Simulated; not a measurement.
# Phonon-limited resistivity of Tl (P6_3/mmc), part 2 of 3

The plan: relax Tl (P6_3/mmc), check its phonons, and, if the lattice is stable, compute its Eliashberg function and ρ(T).

DFT PBE, scalar-relativistic, plane waves, PAW; PAW set soft_1.

So far. Step 4 (Relaxing cell and atoms): The largest force is now zero by symmetry and the largest stress component 0.0091 GPa. Step 5 (Relaxing tightly for phonons): The largest force is now zero by symmetry and the largest stress component 0.0072 GPa, small enough for phonons. The relaxed cell has a = 3.571, c = 5.671 Å (conventional setting).

## (6) Resistivity: q 3×3×2, k 9×9×4, scattering 12×12×8

Phonons, couplings and the Boltzmann equation in one run.

Contents of input.yaml:

```yaml
crystal:
  lattice:
    - [3.5712631718, 0.0, 0.0]
    - [-1.7856315859, 3.0928046304, 0.0]
    - [0.0, 0.0, 5.6709917358]
  atoms:
    - { symbol: Tl, position: [0.3333333333, 0.6666666667, 0.25] }
    - { symbol: Tl, position: [0.6666666667, 0.3333333333, 0.75] }
kpoints:
  mp_grid: { grid: [9, 9, 4] }
hamiltonian:
  xc: pbe
  pseudopotentials: { kind: paw, paw: { folder: soft_1 } }
scf:
  occupations: { method: methfessel_paxton, width: 0.2 }
output:
  eigenvalues: true
phonons:
  method: dfpt
  qmesh: [3, 3, 2]
  temperatures: { t_max: 1000, t_step: 50 }
  qpath:
    path:
      - [[0.0, 0.0, 0.0], [0.5, 0.0, 0.0], [0.33333333, 0.33333333, 0.0], [0.0, 0.0, 0.0], [0.0, 0.0, 0.5], [0.5, 0.0, 0.5], [0.33333333, 0.33333333, 0.5], [0.0, 0.0, 0.5]]
      - [[0.5, 0.0, 0.5], [0.5, 0.0, 0.0]]
    npoints: 6
  electrical_resistivity:
    mesh: [12, 12, 8]
    temperatures: [20.0, 50.0, 80.0, 100.0, 150.0, 200.0, 273.0, 300.0, 400.0, 500.0, 600.0, 800.0]
  superconductivity: { mesh: [12, 12, 8] }
```

Started as:

```bash
dft run input.yaml --threads 16 --pin off --max-ram 92160MiB --backend cuda --events-out ev --progress --plain --runs-dir out --max-vram 78GiB
```

Numbers of over 12 decimals in the logs are rounded to 6 here.

Output:

```text
[the first part of the log is left out]
  E_nonlocal   = 629.891756
  E_hartree    = 637.637029
  E_xc         = -371.831919
  E_vxc        = -246.384758  (∫ρ·V_xc dr)
  E_paw        = -20369.984208  (= ΣΔE_a)
  E_vpaw       = -479.099755  (= ΣTr[D̂ρ^β])
  E_aug_tail   = -0.000087  (compensation charges beyond the density's cutoff)
  E_ewald      = -2229.503550
  E_smearing   = 0.000389  (= −TS)
  E_closure    = 0.000000  (closes the sum)
  Σ components = -22892.595538   (vs F -22892.595538, Δ=0.00e0)
--- Band table (eV; the first three rows and the last of 36) ---
  k-point 0: bands = ["-2.2882", "-2.1305", "-2.1040", "-2.1040", "-2.0622", "-2.0622", "-2.0339", "-2.0339", "-1.7568", "-1.7568", "-0.1039", "4.2578", "6.8840", "16.6656", "16.6656", "18.5758", "18.5758"]
  k-point 1: bands = ["-2.2569", "-2.1404", "-2.1397", "-2.1397", "-2.0900", "-2.0900", "-1.9513", "-1.9513", "-1.7755", "-1.7755", "0.2169", "2.8262", "8.9586", "16.5257", "16.9192", "16.9192", "18.2888"]
  k-point 2: bands = ["-2.1890", "-2.1890", "-2.1351", "-2.1351", "-2.1351", "-2.1351", "-1.8431", "-1.8431", "-1.8431", "-1.8431", "1.2078", "1.2078", "12.4863", "12.4863", "17.5795", "17.5795", "17.5795"]
  k-point 35: bands = ["-2.2506", "-2.2506", "-2.0644", "-2.0644", "-1.9605", "-1.9605", "-1.9383", "-1.9383", "-1.7496", "-1.7496", "5.1015", "5.1015", "8.5845", "8.5845", "9.6431", "9.6431", "16.5336"]
--- Phonons (Γ-DFPT): 2 representative perturbations + reference (Σ response iterations 11) ---
  ASR residual: 9.967e-6 → 0.000e0 eV/Å²; symmetrization residual: 1.910e-11 eV/Å²
  ASR residual per site (eV/Å²): 9.97e-6 9.97e-6
  Γ frequencies (cm⁻¹): 0.00 0.00 0.00 22.90 22.90 80.69
--- Phonons (arbitrary-q DFPT): 6 irreducible q on the 3×3×2 mesh ---
  q = [0.0000, 0.0000, 0.0000] (star 1, of the zone-centre solve; hermiticity 2.82e-14, symmetrization 7.81e-12): -0.00 0.00 0.00 22.90 22.90 80.69
  q = [0.0000, 0.0000, -0.5000] (star 1, 2 solved perturbations in 102 linear systems a pass and spin channel, the states on 36 of 324 k-point pairs; hermiticity 6.85e-13, symmetrization 1.67e-11): 16.05 16.05 16.05 16.05 44.68 44.68
  q = [0.0000, 0.3333, 0.0000] (star 6, 3 solved perturbations in 405 linear systems a pass and spin channel, the states on 135 of 324 k-point pairs; hermiticity 1.35e-11, symmetrization 5.54e-13): -3.94 24.13 36.86 47.09 58.48 64.78
  q = [0.0000, 0.3333, -0.5000] (star 6, 3 solved perturbations in 405 linear systems a pass and spin channel, the states on 135 of 324 k-point pairs; hermiticity 9.42e-11, symmetrization 7.31e-13): 25.54 25.54 26.33 26.33 55.80 55.80
  q = [0.3333, 0.3333, 0.0000] (star 2, 2 solved perturbations in 162 linear systems a pass and spin channel, the states on 57 of 324 k-point pairs; hermiticity 1.20e-11, symmetrization 1.23e-11): 40.38 44.76 44.76 47.57 47.57 52.93
  q = [0.3333, 0.3333, -0.5000] (star 2, 2 solved perturbations in 162 linear systems a pass and spin channel, the states on 57 of 324 k-point pairs; hermiticity 1.07e-11, symmetrization 1.03e-11): -13.03 -13.03 38.17 38.17 58.51 58.51
  sum rule: each row above includes the acoustic sum rule's correction from the zone centre's row sums; it moved no ω² by more than (0.12 cm⁻¹)²
  mesh force constants: q→R imaginary residual 0.00e0; ASR residual 9.967e-6 → 0.000e0 eV/Å²; symmetrization residual 1.554e-15 eV/Å²
  interpolated dispersion: 50 rows × 6 modes
  density of states and harmonic sums: on the 21×21×12 q-mesh, interpolated from the force constants of a 3×3×2 supercell (no non-analytic term)
  largest difference from the sums on the solved wave vectors: F 2.37e-1 eV, S 2.90e-4 and C_V 5.28e-5 eV/K
  zero-point energy: 0.013696 eV/cell   skipped modes (ω ≤ 0): 52, of them read as no rigid motion or as one in doubt: 49 (1.111e-1 modes/cell left out, lowest -13.03 cm⁻¹)   left out of the sums: 1.86e-2 of the cell's modes: C_V's classical limit lies that fraction below 3 k_B per atom; for a crystal, a wire or a layer, F and S can be off by more, and a phonons.interpolated_qmesh denser along its periods is the remedy for the sampling
```

The job ended after 3 s (1 × NVIDIA GB200 with 16 threads of Arm Neoverse V2, shared host; peak memory 1.4 GiB).

The run ended with an error.

The program's message: “electrical resistivity: the mode of lowest frequency at the wavevector [0.3333, 0.3333, -0.5000] is imaginary, -13.03 cm⁻¹ (written negative): the force constants describe an unstable lattice; relax t …”

The run stops because a mode is imaginary on the scattering mesh, where no scattering rate is defined; denser k meshes, other smearings and, between solved wavevectors, finer q meshes show whether the instability is real.

## (7) Coupling and resistivity: q 3×3×2, k 9×9×6, scattering 18×18×8

The next rung changes the k mesh of the density and its response; the scattering mesh, which samples the Fermi surface.

Edit input.yaml of step 6 so:

```diff
@@ -9,3 +9,3 @@
 kpoints:
-  mp_grid: { grid: [9, 9, 4] }
+  mp_grid: { grid: [9, 9, 6] }
 hamiltonian:
@@ -27,4 +27,4 @@
   electrical_resistivity:
-    mesh: [12, 12, 8]
+    mesh: [18, 18, 8]
     temperatures: [20.0, 50.0, 80.0, 100.0, 150.0, 200.0, 273.0, 300.0, 400.0, 500.0, 600.0, 800.0]
-  superconductivity: { mesh: [12, 12, 8] }
+  superconductivity: { mesh: [18, 18, 8] }
```

Output:

```text
[...]
Crystal: 2 atoms, lattice volume = 62.637 Å³
Basis set: ecut = 420 eV, 1225 PW (Γ), exchange–correlation on 48×48×80 points (8 copies of the dense FFT grid, shifted against one another)
Bands: 17, of which v1, the nominal top of the filled ones, is band 13 counted from 1 (12 counted from 0)
Symmetry: 24 space group operations
k-points: 48 of 486
[...]
SCF iter   1: F=—  HF=-22892.704476 eV  |F-HF|=—  |Δ(HF+E_count)|=         —  Δρ=1.09e-2  dr2=1.19e-1  ethr=3.10e-3  ⟨swp⟩=5.3  Hψ=3700  notcnv=0
[...]
SCF iter   2: F=—  HF=-22892.668146 eV  |F-HF|=—  |Δ(HF+E_count)|=   3.63e-2  S|Δr|=    0.00e0  Δρ=6.11e-3  dr2=3.69e-2  ethr=4.58e-4  ⟨swp⟩=1.6  Hψ=1411  notcnv=0
[...]
SCF iter  10: F=-22892.658538 eV  HF=-22892.658538 eV  |F-HF|=7.28e-12  |Δ(HF+E_count)|=  3.64e-12  S|Δr|=    0.00e0  Δρ=3.13e-8  dr2=6.96e-13  ethr=1.00e-12  ⟨swp⟩=5.0  Hψ=3096  notcnv=0
SCF 1 converged in 10 iterations: F = -22892.658538 eV  dr2 = 6.96e-13
[...]
NSCF: frozen V_eff on 48 k-points, pencils in batches of 32, up to order 68
[...]
NSCF: frozen V_eff on 48 k-points
[...]
DFPT response loops at q = (0, 0, 0) (fractional): preconditioner auto → Kerker (q_TF=auto, 2.356 Å⁻¹) (partly filled bands, converged f_vac=0.000); β = 1.00, the filter's whole step (`scf.mixing.beta` (0.50) is not read by the response loops under this deck's `scf.mixing.preconditioner`; to damp them name `kerker` or `kerker_dos`, under which they read `scf.mixing.beta`, and type it under 1.00, their step now; both keys bind the ground state too); Anderson in place of MSR1; while a model of the screening serves, it and β = 1 on shorter waves in the place of filter and β
[...]
SCF iter   1: F=—  HF=-22892.704476 eV  |F-HF|=—  |Δ(HF+E_count)|=         —  Δρ=1.09e-2  dr2=1.19e-1  ethr=3.10e-3  ⟨swp⟩=5.3  Hψ=3700  notcnv=0
[...]
SCF iter   5: F=—  HF=-22892.658489 eV  |F-HF|=—  |Δ(HF+E_count)|=   7.18e-5  S|Δr|=    0.00e0  Δρ=5.74e-5  dr2=1.90e-6  ethr=1.42e-7  ⟨swp⟩=2.8  Hψ=1458  notcnv=0
[...]
SCF 2 converged in 10 iterations: F = -22892.658538 eV  dr2 = 7.18e-13
[...]
SCF converged after 10 iterations
[...]
Hall coefficient in a weak field at 50 K (a third of the trace): -1.102e-10 m³/C (as a tensor it moves by 10.5 % between the two finest meshes); by each state's relaxation time: -9.133e-11 m³/C; by a constant relaxation time: -1.180e-10 m³/C
  mean free path at 80 K (of a tensor a third of its trace): 24.3 nm by what each carries, 22.2 by the Fermi surface alone
[...]
the resistivity times a path that all electrons share, by the Fermi surface of the deck's mesh alone (a third of the trace): 1.162e-15 Ω·m²
  not converged in the mesh (λ; λ_tr; the resistivity at 20 K by 15.14 %; the resistivity at 50 K by 14.87 %; the resistivity at 80 K by 14.89 %; the resistivity at 100 K by 14.89 %; the resistivity at 150 K by 14.85 %; the resistivity at 200 K by 14.79 %; the resistivity at 273 K by 14.66 %; the resistivity at 300 K by 14.60 %; the resistivity at 400 K by 14.31 %; the resistivity at 500 K by 13.92 %; the resistivity [...]
  vibrations of 18 cells: unjudged by the run; compare a larger repeat
  the changes of the potential over all sites missed a rigid shift's by 0.00 % (the site terms' by 0.00 %)
  at the force constants' own smearing the fine mesh and the k-points of their solves give squared frequencies that differ by 19.9 % of the larger at the most, at (0, 0, -0.5)
--- Superconductivity: potentials and phonons of a 3×3×2 supercell ---
           mesh         λ    ħω_log (meV)  μ* declared at (meV)
        18×18×8    1.0330           3.872                4.654
          9×9×4    1.2276           3.863                4.643
  λ by the species' shares of the modes' patterns: Tl 1.0330
  with the Fermi level up to 9.7 meV (the hardest mode) off, states and modes as they are: density of states 0.4475 to 0.4487 /eV of one spin and cell, λ 1.0310 to 1.0350
  transition temperature on the deck's mesh (K), isotropic and anisotropic, restricted to the Fermi surface (FSR) and over the full bandwidth (FBW), and the last with the density of states resolved in a narrower window:
        μ*   McMillan   Allen–Dynes      iso. FSR      iso. FBW    aniso. FSR    aniso. FBW  narrow window
      0.08      3.590         3.865         3.746         3.746         3.794         3.794          3.794
      0.10      3.286         3.514         3.357         3.357         3.406         3.406          3.406
      0.12      2.987         3.176         2.986         2.986         3.037         3.037          3.037
      0.13      2.839         3.012         2.807         2.807         2.859         2.859          2.859
      0.14      2.694         2.850         2.634         2.634         2.687         2.687          2.687
      0.16      2.408         2.537         2.303         2.303         2.356         2.356          2.356
      0.20      1.865         1.951         1.705         1.705         1.760         1.760          1.760
  isotope coefficients −∂ln Tc/∂ln M under μ* = 0.13, the force constants as they are, of the isotropic transitions restricted to the Fermi surface and over the full bandwidth: Tl 0.447 and 0.447
  gaps at the Fermi level over the full bandwidth under μ* = 0.1, 0.852 K: 0.406 to 0.725 meV
[...]
not converged in the mesh (λ, the transition temperature): between neighbouring meshes, the two finest first, λ moves by 18.84 % and the anisotropic transition temperature over the full bandwidth at μ* = 0.13 by 33.50 %; converged means that the two finest part by at most 2.00 % and 5.00 %
  vibrations of 18 cells: unjudged by the run; compare a larger repeat
[...]
```

Run time: 38 s. Hardware: 1 × NVIDIA GB200 with 16 threads; peak memory 4.3 GiB; 6.1 min of CPU time.

This step gave:

```yaml
zero_point_energy: 0.01592 eV/cell
share_of_imaginary_modes_in_the_plain_interpolation_between_solved_wavevectors: 0
highest_frequency_solved_or_plainly_interpolated: 78.1 cm⁻¹
debye_temperature_second_moment: 85 K
resistivity_at_300_k: 20.4 μΩ cm, mean of the axes
coupling_constant_lambda: 1.033
density_of_states_at_the_fermi_level: 0.448 states/eV a spin and cell
log_mean_phonon_energy_omega_log: 3.872 meV
transport_coupling_constant_lambda_tr: 0.8763, 0.8763, 0.8866 (xx, yy, zz)
drude_plasma_energy: 6.887, 6.887, 7.872 eV (xx, yy, zz)
resistivity_times_mean_free_path: 12.52, 12.52, 9.826 × 10⁻¹⁶ Ω m² (xx, yy, zz)
second_moment_phonon_energy_omega: 4.654 meV
coupling_lambda_by_branch: 0.318, 0.229, 0.159, 0.143, 0.104, 0.0801 (branches by rank of frequency)
```

Resistivity, by row:

| T (K) | ρ_xx (μΩ cm) | ρ_yy | ρ_zz | ρ by Ziman's lowest order, mean | ρ by relaxation times, mean | within 2 % of the coarser mesh |
| --- | --- | --- | --- | --- | --- | --- |
| 20 | 0.8398 | 0.8398 | 0.667 | 0.8516 | 0.8798 | no |
| 50 | 3.328 | 3.328 | 2.596 | 3.134 | 3.488 | no |
| 80 | 5.662 | 5.662 | 4.4 | 5.301 | 5.935 | no |
| 100 | 7.179 | 7.179 | 5.574 | 6.715 | 7.525 | no |
| 150 | 10.92 | 10.92 | 8.473 | 10.21 | 11.45 | no |
| 200 | 14.63 | 14.63 | 11.35 | 13.68 | 15.34 | no |
| 273 | 20.05 | 20.05 | 15.55 | 18.74 | 21.02 | no |
| 300 | 22.05 | 22.05 | 17.11 | 20.62 | 23.12 | no |
| 400 | 29.5 | 29.5 | 22.9 | 27.6 | 30.94 | no |
| 500 | 37 | 37 | 28.76 | 34.66 | 38.83 | no |
| 600 | 44.57 | 44.57 | 34.68 | 41.81 | 46.79 | no |
| 800 | 59.9 | 59.9 | 46.74 | 56.38 | 62.94 | no |

By its own test the run is not converged in the mesh. λ = 1.03 and 20.4 μΩ cm at 300 K. The run's own test puts 15 % between its two finest meshes on the component of the resistivity at 300 K that moves most, so it is not converged. By the run's own test λ moves by 19 % between its two finest scattering meshes.

## (8) Resistivity: q 3×3×2, k 12×12×6, scattering 18×18×12

The next rung changes the k mesh of the density and its response; the scattering mesh, which samples the Fermi surface.

Edit input.yaml of step 7 so:

```diff
@@ -9,3 +9,3 @@
 kpoints:
-  mp_grid: { grid: [9, 9, 6] }
+  mp_grid: { grid: [12, 12, 6] }
 hamiltonian:
@@ -27,4 +27,4 @@
   electrical_resistivity:
-    mesh: [18, 18, 8]
+    mesh: [18, 18, 12]
     temperatures: [20.0, 50.0, 80.0, 100.0, 150.0, 200.0, 273.0, 300.0, 400.0, 500.0, 600.0, 800.0]
-  superconductivity: { mesh: [18, 18, 8] }
+  superconductivity: { mesh: [18, 18, 12] }
```

Output:

```text
[...]
Crystal: 2 atoms, lattice volume = 62.637 Å³
Basis set: ecut = 420 eV, 1225 PW (Γ), exchange–correlation on 48×48×80 points (8 copies of the dense FFT grid, shifted against one another)
Bands: 17, of which v1, the nominal top of the filled ones, is band 13 counted from 1 (12 counted from 0)
Symmetry: 24 space group operations
k-points: 76 of 864
[...]
0.12      2.959         3.146         2.956         2.956         3.003         3.004          3.004
      0.13      2.812         2.982         2.779         2.779         2.827         2.827          2.827
      0.14      2.667         2.822         2.606         2.607         2.656         2.656          2.656
      0.16      2.383         2.511         2.278         2.278         2.328         2.328          2.328
      0.20      1.844         1.929         1.685         1.685         1.737         1.737          1.737
[...]
vibrations of 18 cells: unjudged by the run; compare a larger repeat
[...]
[key lines of the parts left out:]
SCF converged after 10 iterations
```

Run time: 45 s. Hardware: 1 × NVIDIA GB200 with 16 threads; peak memory 4.2 GiB; 7.9 min of CPU time.

This step gave:

* zero point energy: 0.01600 eV/cell
* highest frequency, solved or plainly interpolated: 82.4 cm⁻¹
* Debye temperature (second moment): 86 K
* resistivity at 300 K: 20.83 μΩ cm, mean of the axes
* coupling constant λ: 1.03
* density of states at the Fermi level: 0.4417 states/eV a spin and cell
* log mean phonon energy ħω_log: 3.852 meV
* transport coupling constant λ_tr: 0.8745, 0.8745, 0.882 (xx, yy, zz)
* Drude plasma energy: 6.765, 6.765, 7.955 eV (xx, yy, zz)
* resistivity times mean free path: 13.07, 13.07, 9.553 × 10⁻¹⁶ Ω m² (xx, yy, zz)
* second-moment phonon energy ħω₂: 4.631 meV
* coupling λ by branch: 0.321, 0.226, 0.158, 0.143, 0.104, 0.0786 (branches by rank of frequency)

By its own test the run is not converged in the mesh. λ = 1.03 and 20.8 μΩ cm at 300 K, against 1.03 and 20.4 in the run with q 3×3×2, k 9×9×6, scattering 18×18×8 (-0.3 % and +2.1 %). The run's own test puts 16 % between its two finest meshes on the component of the resistivity at 300 K that moves most, more than that change. By the run's own test λ moves by 9 % between its two finest scattering meshes.

## (9) Electron–phonon run: q 3×3×2, k 18×18×10, scattering 24×24×12

The next rung changes the k mesh of the density and its response; the scattering mesh, which samples the Fermi surface.

Edit input.yaml of step 8 so:

```diff
@@ -9,3 +9,3 @@
 kpoints:
-  mp_grid: { grid: [12, 12, 6] }
+  mp_grid: { grid: [18, 18, 10] }
 hamiltonian:
@@ -27,4 +27,4 @@
   electrical_resistivity:
-    mesh: [18, 18, 12]
+    mesh: [24, 24, 12]
     temperatures: [20.0, 50.0, 80.0, 100.0, 150.0, 200.0, 273.0, 300.0, 400.0, 500.0, 600.0, 800.0]
-  superconductivity: { mesh: [18, 18, 12] }
+  superconductivity: { mesh: [24, 24, 12] }
```

Output:

```text
[...]
Crystal: 2 atoms, lattice volume = 62.637 Å³
Basis set: ecut = 420 eV, 1225 PW (Γ), exchange–correlation on 48×48×80 points (8 copies of the dense FFT grid, shifted against one another)
Bands: 17, of which v1, the nominal top of the filled ones, is band 13 counted from 1 (12 counted from 0)
Symmetry: 24 space group operations
k-points: 222 of 3240
[...]
0.12      2.941         3.126         2.937         2.937         2.984         2.984          2.984
      0.13      2.794         2.962         2.760         2.760         2.808         2.808          2.808
      0.14      2.650         2.802         2.588         2.588         2.636         2.637          2.637
      0.16      2.366         2.491         2.260         2.260         2.309         2.309          2.309
      0.20      1.827         1.911         1.668         1.668         1.719         1.719          1.719
[...]
vibrations of 18 cells: unjudged by the run; compare a larger repeat
[...]
[key lines of the parts left out:]
SCF converged after 10 iterations
```

It took 80 s on 1 × NVIDIA GB200 with 16 threads; peak memory 4.2 GiB.

This step gave:

```yaml
zero_point_energy: 0.01559 eV/cell
highest_frequency_solved_or_plainly_interpolated: 78.22 cm⁻¹
debye_temperature_second_moment: 84 K
resistivity_at_300_k: 20.72 μΩ cm, mean of the axes
coupling_constant_lambda: 1.026
density_of_states_at_the_fermi_level: 0.4427 states/eV a spin and cell
log_mean_phonon_energy_omega_log: 3.857 meV
transport_coupling_constant_lambda_tr: 0.8694, 0.8694, 0.8822 (xx, yy, zz)
drude_plasma_energy: 6.774, 6.774, 7.961 eV (xx, yy, zz)
resistivity_times_mean_free_path: 13.02, 13.02, 9.526 × 10⁻¹⁶ Ω m² (xx, yy, zz)
second_moment_phonon_energy_omega: 4.641 meV
coupling_lambda_by_branch: 0.318, 0.228, 0.155, 0.142, 0.103, 0.0789 (branches by rank of frequency)
```

By its own test the run is not converged in the mesh. λ = 1.03 and 20.7 μΩ cm at 300 K, against 1.03 and 20.8 in the run with q 3×3×2, k 12×12×6, scattering 18×18×12 (-0.4 % and -0.5 %).

(Continued in part 3 of 3.)

[Logs are printed without paths, hosts, clocks, repeated set-up lines and the standing remarks that a program may print on its own settings, such as how far it seeks lower states.]

[Hosts, paths, dates, database ids (printed as entryN), source tags and the programs' standing remarks are cut or masked in the printed files.]
